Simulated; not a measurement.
# Simulated STM of Al(210), part 2 of 3

What would an STM show on Al(210) at several biases?

Plane-wave DFT, PBE-D3(BJ), built-in PAW (the session's first sound run).

So far, work function, upper face (eV): step 2 (relaxation) 4.23.

**3. Band densities for the images**

This step: plane-wave DFT, PBE-D3(BJ), built-in PAW; Tersoff-Hamann images.

In the Tersoff-Hamann model the current follows the density of the states between the Fermi level and the bias, at the tip's place. That density is a faint tail, so the mesh is dense, empty bands are added and converged tightly, and narrow windows give the spectrum.

input.yaml reads:

```yaml
crystal:
  lattice:
    - [4.05, 0.0, 0.0]
    - [-2.025, 4.52803765, 0.0]
    - [0.0, 0.0, 25.150467778]
  atoms:
    - { symbol: Al, position: [0.1, 0.2, 0.337965881] }
    - { symbol: Al, position: [0.8, 0.6, 0.373973463] }
    - { symbol: Al, position: [0.5, 0.0, 0.409981045] }
    - { symbol: Al, position: [0.1962441713, 0.3917659684, 0.4447871683] }
    - { symbol: Al, position: [0.8905519787, 0.7789007089, 0.4804854062] }
    - { symbol: Al, position: [0.586613872, 0.1706045707, 0.5161135029] }
    - { symbol: Al, position: [0.2790634003, 0.5543485569, 0.5500067778] }
    - { symbol: Al, position: [-0.0203391209, -0.0460159096, 0.5862276302] }
    - { symbol: Al, position: [0.6739729831, 0.3424546419, 0.6259378867] }
    - { symbol: Al, position: [0.3720160585, 0.7355983695, 0.6532092631] }
kpoints:
  mp_grid: { grid: [16, 14, 1] }
hamiltonian:
  xc: pbe
  dispersion: d3bj
scf:
  occupations: { method: fermi_dirac, width: 0.05 }
  convergence: { dr2_threshold: 1.0e-09 }
  n_extra_bands: 22
efield:
  axis: 3
  dipole_correction: true
  ramp_position: 0.97
  ramp_width: 0.06
output:
  band_densities:
    - { e_range: [-0.1, 0] }
    - { e_range: [-0.5, 0] }
    - { e_range: [-1.0, 0] }
    - { e_range: [0, 0.1] }
    - { e_range: [0, 0.5] }
    - { e_range: [0, 1.0] }
    - { e_range: [-2.0, -1.8] }
    - { e_range: [-1.8, -1.6] }
    - { e_range: [-1.6, -1.4] }
    - { e_range: [-1.4, -1.2] }
    - { e_range: [-1.2, -1.0] }
    - { e_range: [-1.0, -0.8] }
    - { e_range: [-0.8, -0.6] }
    - { e_range: [-0.6, -0.4] }
    - { e_range: [-0.4, -0.2] }
    - { e_range: [-0.2, 0.0] }
    - { e_range: [0.0, 0.2] }
    - { e_range: [0.2, 0.4] }
    - { e_range: [0.4, 0.6] }
    - { e_range: [0.6, 0.8] }
    - { e_range: [0.8, 1.0] }
    - { e_range: [1.0, 1.2] }
    - { e_range: [1.2, 1.4] }
    - { e_range: [1.4, 1.6] }
    - { e_range: [1.6, 1.8] }
    - { e_range: [1.8, 2.0] }
  band_residual_tolerance: 0.0001
  dos: { projected: true, e_range: [-5, 4] }
  write_potential: true
  write_density: true
  volumetric_format: npy
```

On the command line:

```sh
$ dft run input.yaml --threads 2 --pin off --max-ram 3072MiB --backend cpu --events-out ev --progress --plain --runs-dir out
```

Numbers of over 12 decimals in the logs are rounded to 6 here.

Output:

```text
[...]
Crystal: 10 atoms, lattice volume = 461.223 Å³
Basis set: ecut = 420 eV, 9049 PW (Γ)
Bands: 37, of which v1, the nominal top of the filled ones, is band 15 counted from 1 (14 counted from 0)
Symmetry: 1 space group operations
[...]
k-points: 114 of 224 (time reversal used)
[...]
SCF iter   1: F=—  HF=-5375.104202 eV  |F-HF|=—  |Δ(HF+E_count)|=         —  Δρ=1.01e-3  dr2=3.49e-2  ethr=1.77e-3  p=-0.003 e·Å  D=-1.28e-3 V/Å  ΔV_dip=0.03 eV  dr2_dipole=1.45e-3  V_vac-E_F(+/−)=4.05/4.02 eV  ⟨swp⟩=8.3  Hψ=24355  notcnv=0  defer=976
[...]
SCF iter   7: F=-5375.102807 eV  HF=-5375.102807 eV  |F-HF|=4.68e-10  |Δ(HF+E_count)|=   1.72e-8  Δρ=3.00e-7  dr2=8.63e-10  ethr=3.33e-12  p=0.001 e·Å  D=4.13e-4 V/Å  ΔV_dip=-0.01 eV  dr2_dipole=1.03e-12  V_vac-E_F(+/−)=4.24/4.25 eV  ⟨swp⟩=25.4  Hψ=38333  notcnv=0
SCF 1 converged in 7 iterations: F = -5375.102807 eV  dr2 = 8.63e-10
[...]
WARN: The output density's exchange-correlation potential varies sharply where the density is thin. Do not read a vacuum level from v_tot or v_xc, or from such a field of the output density. On a cell that repeats whose density bears no net charge and no dipole along the vacuum's axis use v_es (v_loc + v_h of the components); under efield.dipole_correction with no amplitude use v_es + v_field, which holds any externa [...]
SCF converged after 7 iterations
Free energy (F): -5375.102807 eV
[...]
Internal energy: -5375.067010 eV  (E = F + TS)
E sigma→0 (E₀):  -5375.084908 eV
Entropy (-TS):   -0.035798 eV (-3.580 meV/atom)
Fermi energy:    0.174742 eV
Dipole field:    D = 0.000412 V/Å  (p = 0.001051 e·Å, saw-weighted, corrected)
Work function:   Φ+ = 4.2364 eV   Φ− = 4.2467 eV
[...]
--- Band table (eV; the first three rows and the last of 114) ---
  k-point 0: bands = [... 11 lower, -0.8013, -0.5781, -0.1704, 0.2594, 0.3746, 0.5626, 0.7419, 1.4322, ... 18 higher]
  k-point 1: bands = [... 11 lower, -0.5700, -0.3498, -0.0867, 0.1282, 0.5512, 0.7824, 0.8383, 1.1655, ... 18 higher]
  k-point 2: bands = [... 11 lower, -0.4901, -0.4827, -0.1000, 0.2626, 0.3214, 1.0261, 1.0651, 1.4985, ... 18 higher]
  k-point 113: bands = [... 11 lower, -2.6936, -1.5736, -1.0520, -0.5713, -0.0956, 0.5393, 1.1292, 1.4500, ... 18 higher]
--- Band densities, each state counted as filled ---
  window                                       electrons  max residual (eV)  cut levels
  e_range: [-0.1, 0]                            0.348214             1.1e-5           0
  e_range: [-0.5, 0]                            2.071429             1.1e-5           0
  e_range: [-1, 0]                              4.357143             1.1e-5           0
  e_range: [0, 0.1]                             0.491071             4.8e-5           0
  e_range: [0, 0.5]                             2.625000             4.8e-5           0
  e_range: [0, 1]                               5.000000             4.8e-5           0
  e_range: [-2, -1.8]                           1.000000             3.7e-6           0
  e_range: [-1.8, -1.6]                         0.857143             3.8e-6           0
  e_range: [-1.6, -1.4]                         0.589286             3.9e-6           0
  e_range: [-1.4, -1.2]                         0.776786             3.7e-6           0
  e_range: [-1.2, -1]                           0.848214             4.3e-6           0
  e_range: [-1, -0.8]                           0.776786             4.8e-6           0
  e_range: [-0.8, -0.6]                         0.955357             6.5e-6           0
  e_range: [-0.6, -0.4]                         1.017857             6.5e-6           0
  e_range: [-0.4, -0.2]                         0.883929             6.5e-6           0
  e_range: [-0.2, 0]                            0.723214             1.1e-5           0
  e_range: [0, 0.2]                             1.053571             4.8e-5           0
  e_range: [0.2, 0.4]                           1.071429             3.3e-5           0
  e_range: [0.4, 0.6]                           0.866071             3.5e-5           0
  e_range: [0.6, 0.8]                           0.883929             3.5e-5           0
  e_range: [0.8, 1]                             1.125000             3.5e-5           0
  e_range: [1, 1.2]                             0.892857             3.5e-5           0
  e_range: [1.2, 1.4]                           0.812500             3.4e-5           0
  e_range: [1.4, 1.6]                           0.892857             3.3e-5           0
  e_range: [1.6, 1.8]                           1.026786             3.5e-5           0
  e_range: [1.8, 2]                             1.196429             3.3e-5           0
```

Elapsed: 2.3 min, on 2 threads of Arm Neoverse V1, shared host; peak memory 2.2 GiB.

In the SCF lines HF is the Harris–Foulkes energy and dr2 the Hartree energy of the density residual, in eV; the loop may stop once dr2 is under the threshold and the program's other checks hold. Hψ counts applications of the Hamiltonian.

This step gave:

| Property | Result |
| --- | --- |
| energy at zero smearing | -5375.0849 eV |
| work function, upper face | 4.236 eV |
| dipole along the normal | 0.001051 e·Å |
| decay constant at -0.1 V | 1.173 Å⁻¹ |
| decay constant at -0.5 V | 1.132 Å⁻¹ |
| decay constant at -1 V | 1.139 Å⁻¹ |
| decay constant at +0.1 V | 1.125 Å⁻¹ |
| decay constant at +0.5 V | 1.131 Å⁻¹ |
| decay constant at +1 V | 1.097 Å⁻¹ |

Tip height over the top atom over a1 and a2. Constant current at the density 3.202e-05 e/Å^3, sample bias +0.1 V.

Ten even steps from '0' (2.66 Å) to '9' (3.29 Å):
```
222334455666777777766655443322
334455667778888888877665544333
445566778889999998887765544444
556677889999999998887765544444
566778899999999998877665544445
567788999999999988776655444445
667788899999998877665544444445
566778888888887766554433333445
566677777777766654433222223344
455666666666555433222111122334
444555555544433221110000112233
333333333332221110000000011122
222222222111100000000000001111
111111110000000000000000001111
000000000000111111111111111110
000000001112222333333222221110
100111122233444444444433322211
111222334455566666655554433221
```
Columns: a1 from 0 to 0.967; rows upwards: a2 from 0 to 0.944.

Tip height over the top atom over a1 and a2. Constant current at the density 1.810e-04 e/Å^3, sample bias +0.5 V.

Ten even steps from '_' (2.42 Å) to '@' (3.33 Å):
```
--======++++**######%%%%%%%%%%%%%%%%%%%%####****++++====----
==++++****####%%%%%%@@@@@@@@@@@@@@@@%%%%%%####****++++======
++****######%%%%@@@@@@@@@@@@@@@@@@@@%%%%%%####****++++++++++
****####%%%%%%@@@@@@@@@@@@@@@@@@@@@@%%%%######****++++++++++
**####%%%%%%@@@@@@@@@@@@@@@@@@@@@@%%%%%%####****++++++++++**
**####%%%%%%@@@@@@@@@@@@@@@@@@@@%%%%######****++++++++++****
**####%%%%%%%%@@@@@@@@@@@@%%%%%%######****++++++++++++++****
**########%%%%%%%%%%%%%%%%########****++++++========++++++**
******####################******++++++================++++++
++++++****************++++++++++========----------========++
==============================--------------------------====
------------------------------------------------------------
::................::::::::::::--------------------::::::::::
..____________......::::::----------====----------::::::....
______________....::::----====================------::::....
________....::::----====++++++++++**++++++++++====----::....
......::::----====++++********######********++++====----::::
::::----====++++****##########%%%%########****++++====----::
```
Columns: a1 from 0 to 0.967; rows upwards: a2 from 0 to 0.944.

Tip height over the top atom over a1 and a2. Constant current at the density 1.378e-07 e/Å^3, sample bias -0.1 V.

Ten even steps from '_' (4.85 Å) to '@' (5.12 Å):
```
--======++++****####%%%%%%%%@@%%%%%%%%####****++++======----
==++++****####%%%%%%@@@@@@@@@@@@@@@@%%%%####****++++++======
++****####%%%%%%@@@@@@@@@@@@@@@@@@@@%%%%####******++++++++++
****####%%%%%%@@@@@@@@@@@@@@@@@@@@%%%%%%####********++++****
**####%%%%%%@@@@@@@@@@@@@@@@@@@@%%%%%%####******************
**######%%%%%%%%@@@@@@@@@@%%%%%%%%######********************
**##########%%%%%%%%%%%%%%########********++++++++++++******
************##########************++++++++++++++++++++++++++
++++++++++++++++++++++++++++++++++======================++++
============================================================
--::::::::::::::::::::--------------------------------------
....................::::::::::----------------------::::::::
..______________......::::::----------------------::::::....
________________....::::::------==========--------::::....__
______________....::::----======++++++========----::::....__
________....::::----====++++++******++++++++====----::::....
......::::::--====++++******########******++++====----::::..
::::------==++++****######%%%%%%%%######****++++====------::
```
Columns: a1 from 0 to 0.967; rows upwards: a2 from 0 to 0.944.

Tip height over the top atom over a1 and a2. Constant current at the density 1.587e-06 e/Å^3, sample bias -0.5 V.

Values in Å, 12 rows by 16 columns, each cell a mean:
```
4.98 4.99 5.00 5.02 5.04 5.05 5.06 5.06 5.06 5.06 5.04 5.03 5.01 5.00 4.99 4.98
5.02 5.03 5.05 5.07 5.08 5.09 5.10 5.10 5.10 5.09 5.07 5.05 5.04 5.02 5.02 5.01
5.05 5.07 5.09 5.10 5.11 5.12 5.12 5.12 5.11 5.10 5.08 5.07 5.05 5.04 5.04 5.04
5.06 5.08 5.10 5.11 5.12 5.12 5.12 5.12 5.10 5.09 5.07 5.06 5.05 5.04 5.04 5.05
5.05 5.07 5.08 5.09 5.10 5.10 5.09 5.08 5.07 5.06 5.04 5.03 5.02 5.02 5.02 5.04
5.03 5.04 5.05 5.06 5.06 5.06 5.05 5.04 5.03 5.01 5.00 4.99 4.99 4.99 5.00 5.01
4.98 4.99 5.00 5.00 5.00 4.99 4.99 4.97 4.96 4.95 4.94 4.94 4.94 4.95 4.96 4.97
4.94 4.94 4.95 4.95 4.94 4.94 4.93 4.92 4.91 4.91 4.90 4.90 4.91 4.91 4.92 4.93
4.89 4.89 4.89 4.89 4.89 4.89 4.89 4.89 4.88 4.88 4.88 4.88 4.89 4.89 4.89 4.89
4.88 4.88 4.88 4.88 4.88 4.89 4.89 4.89 4.90 4.90 4.90 4.90 4.89 4.89 4.88 4.88
4.89 4.89 4.90 4.91 4.92 4.93 4.94 4.94 4.95 4.95 4.95 4.94 4.93 4.92 4.91 4.90
4.93 4.93 4.94 4.95 4.97 4.98 4.99 5.00 5.00 5.00 4.99 4.98 4.97 4.95 4.94 4.93
```
Columns: a1 from 0 to 0.967; rows upwards: a2 from 0 to 0.944.

Density over a1 and a2. Constant height 5 Å over the top atom, sample bias -1 V.

Ten even steps from '0' (2.44 × 1e-6 e/Å³) to '9' (4.37 × 1e-6 e/Å³):
```
222333444555555555554443333222
344445566667777776665554443333
455566777888888887776655544444
566677888999999988877665555555
667788899999999988877665555556
667788999999999887776655555556
667778889998888776665555555555
566677777777776665544444444445
455566666666555444333333333344
334444444444433332222222222233
222333333322222111111111111122
111111111111110000000000000111
000000000000000000000000000000
000000000000000000000000000000
000000000000000000000000000000
000000000001111111111110000000
000011111122222222222221111110
111122223333344444433332222111
```
Columns: a1 from 0 to 0.967; rows upwards: a2 from 0 to 0.944.

Table of local density of states 4 A over the top atom by energy, zero at the Fermi level; values in e/(Å³ eV):

| energy (eV) | mean over the cell | over Al (atom 10) |
| --- | --- | --- |
| -1.90 | 7.7e-6 | 1.3e-5 |
| -1.70 | 6.6e-6 | 1.1e-5 |
| -1.50 | 3.9e-6 | 6.6e-6 |
| -1.30 | 4.2e-6 | 6.8e-6 |
| -1.10 | 8.3e-6 | 1.7e-5 |
| -0.90 | 1.1e-5 | 2.1e-5 |
| -0.70 | 5.1e-5 | 7.1e-5 |
| -0.50 | 4.7e-5 | 7.5e-5 |
| -0.30 | 3.1e-5 | 5.1e-5 |
| -0.10 | 2.0e-5 | 3.0e-5 |
| -0.05 | 1.5e-5 | 2.2e-5 |
| 0.05 | 3.5e-5 | 5.4e-5 |
| 0.10 | 3.3e-5 | 5.3e-5 |
| 0.30 | 5.1e-5 | 9.9e-5 |
| 0.50 | 2.6e-5 | 3.9e-5 |
| 0.70 | 3.3e-5 | 5.4e-5 |
| 0.90 | 6.4e-5 | 1.1e-4 |
| 1.10 | 4.6e-5 | 9.0e-5 |
| 1.30 | 3.1e-5 | 4.7e-5 |
| 1.50 | 9.6e-5 | 1.3e-4 |
| 1.70 | 2.4e-4 | 3.2e-4 |
| 1.90 | 2.5e-4 | 3.3e-4 |

States from -1 to 0 eV. Planar mean of the window's density against height over the top atom:

```csv
height over the top atom (Å),planar mean of the window's density (e/Å³)
1.50,0.00694
1.75,0.00433
2.00,0.00261
2.25,0.00155
2.50,9.1e-4
2.75,5.3e-4
3.00,3.0e-4
3.25,1.7e-4
3.50,1.0e-4
3.75,5.7e-5
4.00,3.2e-5
4.25,1.8e-5
4.50,1.0e-5
4.75,5.7e-6
5.00,3.2e-6
5.25,1.8e-6
5.50,1.0e-6
5.75,5.6e-7
6.00,3.1e-7
6.25,1.7e-7
6.50,9.6e-8
6.75,5.3e-8
7.00,2.9e-8
```

Projected DOS per atom over height of the atomic layer and energy from the Fermi level. Layers: Al Al Al Al Al Al Al Al Al Al from below.

Ten even steps from '_' (0.27 states/eV) to '@' (0.78 states/eV), each cell a mean:
```
##++==========--****
**--------------++==
##----==----==--==++
##--::--::::--::--**
@@--::--::::--::--%%
**--::::::::::----**
----::........::----
##==::::::::::::==**
##----::----::--==**
##::::__----..::--**
**::..__::::__..::++
%%::::__::::..::::##
++::............::++
::--__..________::::
++==..::::::::..++++
--::............----
====::......::::==--
__::..............__
__::..__....__..::__
__..____________..__
__....________....__
____..________..____
```
Columns: height of the atomic layer (Å) from 8.5 to 16.4 (not evenly spaced); rows upwards: energy from the Fermi level (eV) from -4.97 to 3.92.

Band density in the ca plane at fractional y = 0.171, with atoms of Al within 0.2 Å of it.

Values in units of 1e-3 Å⁻³, 6 rows by 16 columns, each cell a mean:
```
0.1 0.5 1.8 1.7 1.9 1.9 2.0 1.9 2.0 2.6 2.0 0.9 0.2 0.0 0.0 0.0
0.0 0.3 1.1 1.6 2.0 2.7 2.2 1.8 2.5 2.5 2.2 1.5 0.4 0.1 0.0 0.0
0.0 0.2 1.0 1.5 1.8 3.1 2.1 1.0 2.1 2.3 1.9 1.7 0.4 0.1 0.0 0.0
0.0 0.4 1.7 2.1 2.0 2.6 1.8 2.3 2.2 1.9 2.0 1.3 0.3 0.1 0.0 0.0
0.1 0.7 2.3 1.6 2.0 1.7 1.8 1.7 1.8 1.9 1.6 0.7 0.2 0.0 0.0 0.0
0.1 0.7 1.7 0.7 2.0 1.5 1.9 1.2 1.6 2.2 1.6 0.6 0.2 0.0 0.0 0.0
```
Columns run along c (16.0 Å, from fractional 0.22 to 0.85 of the cell), rows up along a (4.0 Å). Atoms in or near the plane, at fractional coordinates: Al at (0.34, 0.10), Al at (0.52, 0.59).

Band density in the ca plane at fractional y = 0.171, with atoms of Al within 0.2 Å of it.

Ten steps, logarithmic in the rise over the least value, from '0' (0.00 × 1e-2 Å⁻³) to '9' (2.45 × 1e-2 Å⁻³), each cell a mean:
```
12457899878888888887778888888776543211000000
12356789888888888888888888888877654321000000
12345677777888888888888988888887654321000000
11234566777888888898667988888887654321000000
01234566677888888898657888887887654321000000
11245667777888888888778988888887654321000000
12346788888888888888888888888877654321000000
12356899888888888888888888888776543221000000
12467999778888888887778888888766543211000000
13467998667888878887777888887765543211000000
12467998667888878887777888887766543211000000
```
Columns run along c (16.0 Å, from fractional 0.22 to 0.85 of the cell), rows up along a (4.0 Å). Atoms in or near the plane, at fractional coordinates: Al at (0.34, 0.10), Al at (0.52, 0.59).

Band density in the ca plane at fractional y = 0.171, with atoms of Al within 0.2 Å of it.

Ten steps, logarithmic in the rise over the least value, from '0' (0.000 Å⁻³) to '9' (0.056 Å⁻³), each cell a mean:
```
12457899878888887887778888888766543211000000
12356788888888888888888888888776543211000000
11345677777888888888778888788877654321000000
01234566667888888888657888777787654321000000
01234556667888888888557887777787654321000000
01234566777888888888668887777877654321000000
12345778877888888888888888888876654321000000
12356899888888888887788888888776543211000000
12457999777888887877777888887765543211000000
12467998667888877877777888887765433211000000
12467998667888877877777888887765443211000000
```
Columns run along c (16.0 Å, from fractional 0.22 to 0.85 of the cell), rows up along a (4.0 Å). Atoms in or near the plane, at fractional coordinates: Al at (0.34, 0.10), Al at (0.52, 0.59).

By hand: a state at energy E under a flat barrier decays with κ = 0.512 √(barrier in eV) Å⁻¹. For the window at +0.1 V the mean barrier is 4.24 − (+0.05) = 4.19 eV, so κ = 1.05 Å⁻¹ for states at the zone centre; the fit gives 1.13 Å⁻¹. It is larger, as for states with momentum along the surface, which decay faster.

Over the biases and setpoints the corrugation runs from 0.25 to 0.91 Å.

[end of part 2 of 3]

[Logs are printed without paths, hosts, clocks, repeated set-up lines and the standing remarks that a program may print on its own settings, such as how far it seeks lower states.]

[Hosts, paths, dates, database ids (printed as entryN), source tags and the programs' standing remarks are cut or masked in the printed files.]
